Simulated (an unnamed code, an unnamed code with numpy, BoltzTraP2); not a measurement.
# Cs3TeCl (invented, antiperovskite type): deformation potentials from strained cells, part 2 of 2

Wanted: volume and shear deformation potentials of Cs3TeCl (invented, antiperovskite type), with elastic constants from the same runs. The cell was relaxed beforehand at this level; its volume lies 21.7 % under that of the starting entry.

unnamed code; DFT PBEsol, scalar-relativistic, plane waves, PAW.

So far. Step 6 (Strained cell: along z, +0.5 %): At this level the gap is 1.47 eV on the k-mesh of the self-consistent run, which can miss the band edges. Step 7 (Strained cell: along z, -0.5 %): The run ends at a pressure of 0.04 GPa.

## 8. Strained cell: shear along [111], +0.5 % (continued)

From the run's Fermi level; bands 1 to 25 are filled. Levels at the listed points:

| k1 | k2 | k3 | band 23 (eV) | band 24 (eV) | band 25 (eV) | band 26 (eV) | band 27 (eV) | band 28 (eV) |
| --- | --- | --- | --- | --- | --- | --- | --- | --- |
| 0 | 0 | 0 | -0.7369 | -0.7369 | -0.7341 | 0.7341 | 2.238 | 2.252 |
| 0 | 0 | 0 | -0.7369 | -0.7369 | -0.7341 | 0.7341 | 2.238 | 2.252 |

The run ends at a pressure of 0.00 GPa.

## 9. Strained cell: shear along [111], -0.5 %

The same strain reversed: the difference of the two runs gives the linear term.

The cell differs from the one that the last finished run ended in (α 89.4 → 90.6°, β 89.4 → 90.6°, γ 89.4 → 90.6°).

Contents of input.yaml:

```yaml
crystal:
  lattice:
    - [7.1533347139, -0.0357666736, -0.0357666736]
    - [-0.0357666736, 7.1533347139, -0.0357666736]
    - [-0.0357666736, -0.0357666736, 7.1533347139]
  atoms:
    - { symbol: Cl, position: [0.0, 0.0, 0.0] }
    - { symbol: Te, position: [0.5, 0.5, 0.5] }
    - { symbol: Cs, position: [0.5, 0.5, 0.0] }
    - { symbol: Cs, position: [0.5, 0.0, 0.5] }
    - { symbol: Cs, position: [0.0, 0.5, 0.5] }
kpoints:
  mp_grid: { grid: [4, 4, 4] }
hamiltonian:
  xc: pbesol
scf:
  occupations: { method: gaussian, width: 0.01 }
  n_extra_bands: 9
output:
  forces: true
  stress: true
  eigenvalues: true
  eigenstates: { kpoints: [[0.0, 0.0, 0.0], [0.0, 0.0, 0.0]] }
  write_potential: true
  volumetric_format: npy
```

The run is started by

```
$ dft run input.yaml --threads 4 --pin off --max-ram 9216MiB --backend cpu --events-out ev --progress --plain --runs-dir out
```

Numbers of over 12 decimals in the logs are rounded to 6 here.

The program printed:

```text
[...]
Crystal: 5 atoms, lattice volume = 366.010 Å³
Basis set: ecut = 420 eV, 7111 PW (Γ), exchange–correlation on 96×96×96 points (8 copies of the dense FFT grid, shifted against one another)
Bands: 34, of which v1, the nominal top of the filled ones, is band 25 counted from 1 (24 counted from 0)
Symmetry: 12 space group operations
[...]
k-points: 13 of 64
[...]
k-point 0: bands = [... 21 lower, 0.2457, 1.6165, 1.6190, 1.6190, 3.0883, 4.6010, 4.6010, 4.6088, ... 5 higher]
  k-point 1: bands = [... 21 lower, 0.2421, 1.1147, 1.5678, 1.5697, 3.4218, 4.6223, 4.6839, 4.8550, ... 5 higher]
  k-point 2: bands = [... 21 lower, 0.2385, 0.6998, 1.5218, 1.5239, 4.0592, 4.2111, 4.7693, 5.1725, ... 5 higher]
  k-point 12: bands = [... 21 lower, 0.2289, 0.5386, 0.5386, 0.5609, 4.7042, 5.1272, 5.1272, 5.2036, ... 5 higher]
[key lines of the parts left out:]
SCF converged after 7 iterations
Free energy (F): -24725.071512 eV
Fermi energy:    2.353653 eV
P = ⅓ Tr σ = -0.0000 GPa (-0.000 kbar)
```

The job ended after 2.2 s (4 threads of Intel Xeon Platinum 8559C (Emerald Rapids), shared host; peak memory 0.78 GiB).

From the run's Fermi level; bands 1 to 25 are filled. Levels at the listed points:

```
k1  k2  k3  band 23 (eV)  band 24 (eV)  band 25 (eV)  band 26 (eV)  band 27 (eV)  band 28 (eV)
 0   0   0       -0.7372       -0.7347       -0.7347        0.7346         2.247         2.247
 0   0   0       -0.7372       -0.7347       -0.7347        0.7346         2.247         2.247
```

The run ends at a pressure of 0.00 GPa.

## 10. Deformation potentials

Levels of different cells share no zero. Differences between bands need none; single edges are taken against the potential at the nuclei and a deep semicore band.

This step: DFT PBEsol, scalar-relativistic, plane waves, PAW (unnamed code with numpy post-processing).

This step gave:

```
bulk modulus                            : 7.1 GPa
conduction volume potential             : 0.177 eV, from the deepest semicore band
valence volume potential                : -0.838 eV, from the deepest semicore band
C11                                     : 20.4 GPa
C12                                     : 0.4 GPa
C44                                     : 1 GPa
shear deformation potential b           : -1.636 eV (Bir-Pikus, valence band at Γ)
shear deformation potential d           : 0.104 eV (Bir-Pikus, valence band at Γ)
effective acoustic potentials           : 0.18, 2.9 eV, electrons and holes, as the scattering model takes them: the volume part, with a shear part where a uniaxial potential or b and d were obtained; below cubic symmetry the r.m.s. over the strain directions that were run, each counted once
volume deformation potential of the gap : 1.015 eV, dE_gap/dlnV
pressure coefficient of the gap         : -143.5 meV/GPa
```

Central differences at +-0.005; hydro per unit volume strain; trig: xy = yz = xz; mean over a degenerate set; potential at the nuclei: smooth potential under a Gaussian of 0.2 Å, mean over atoms; neither reference gives absolute potentials. Deformation, by row:

| strain | band | point | kx (Å⁻¹) | ky (Å⁻¹) | kz (Å⁻¹) | dE/d(strain), from the electrostatic potential at the nuclei (eV) | the same from the deepest semicore band (eV) | lowest branch less the mean (eV) | highest branch less the mean (eV) |
| --- | --- | --- | --- | --- | --- | --- | --- | --- | --- |
| hydro | conduction | Γ | 0 | 0 | 0 | 0.652 | 0.177 | - | - |
| hydro | valence | Γ | 0 | 0 | 0 | -0.363 | -0.838 | 0 | 0 |
| zz | conduction | Γ | 0 | 0 | 0 | 0.655 | 0.182 | - | - |
| zz | valence | Γ | 0 | 0 | 0 | -0.362 | -0.835 | -3.272 | 1.636 |
| trig | conduction | Γ | 0 | 0 | 0 | -0.007 | -0.013 | - | - |
| trig | valence | Γ | 0 | 0 | 0 | -0.001 | -0.007 | -0.18 | 0.36 |

One per cent more volume, by uniform scaling, moves the gap of 1.47 eV by +10 meV.

## 11. Outcome

```yaml
bulk_modulus: 7.1 GPa
conduction_volume_potential: 0.177 eV, from the deepest semicore band
valence_volume_potential: -0.838 eV, from the deepest semicore band
c11: 20.4 GPa
c12: 0.4 GPa
c44: 1 GPa
shear_deformation_potential_b: -1.636 eV (Bir-Pikus, valence band at Γ)
shear_deformation_potential_d: 0.104 eV (Bir-Pikus, valence band at Γ)
effective_acoustic_potentials: 0.18, 2.9 eV, electrons and holes, as the scattering model takes them: the volume part, with a shear part where a uniaxial potential or b and d were obtained; below cubic symmetry the r.m.s. over the strain directions that were run, each counted once
volume_deformation_potential_of_the_gap: 1.015 eV, dE_gap/dlnV
pressure_coefficient_of_the_gap: -143.5 meV/GPa
```

In words: The gap changes by 1.01 eV per unit of uniform volume strain, and by -144 meV per GPa of hydrostatic pressure. Uniform shrinking of the cell narrows the gap. Differences between bands need no reference. Shifts of a single edge depend on the reference, and neither one used here is absolute. Spin–orbit coupling is left out, which can shift and split bands of the heavier elements. The structure was built on a prototype and is not known to exist; its stability against other structures was not tested. A zone-centre mode is imaginary: this structure is unstable and would distort.

[Launcher and loader lines and one remark on files are left out of these logs.]

[Logs are printed without paths, hosts, clocks, repeated set-up lines and the standing remarks that a program may print on its own settings, such as how far it seeks lower states.]

[Hosts, paths, dates, database ids (printed as entryN), source tags and the programs' standing remarks are cut or masked in the printed files.]
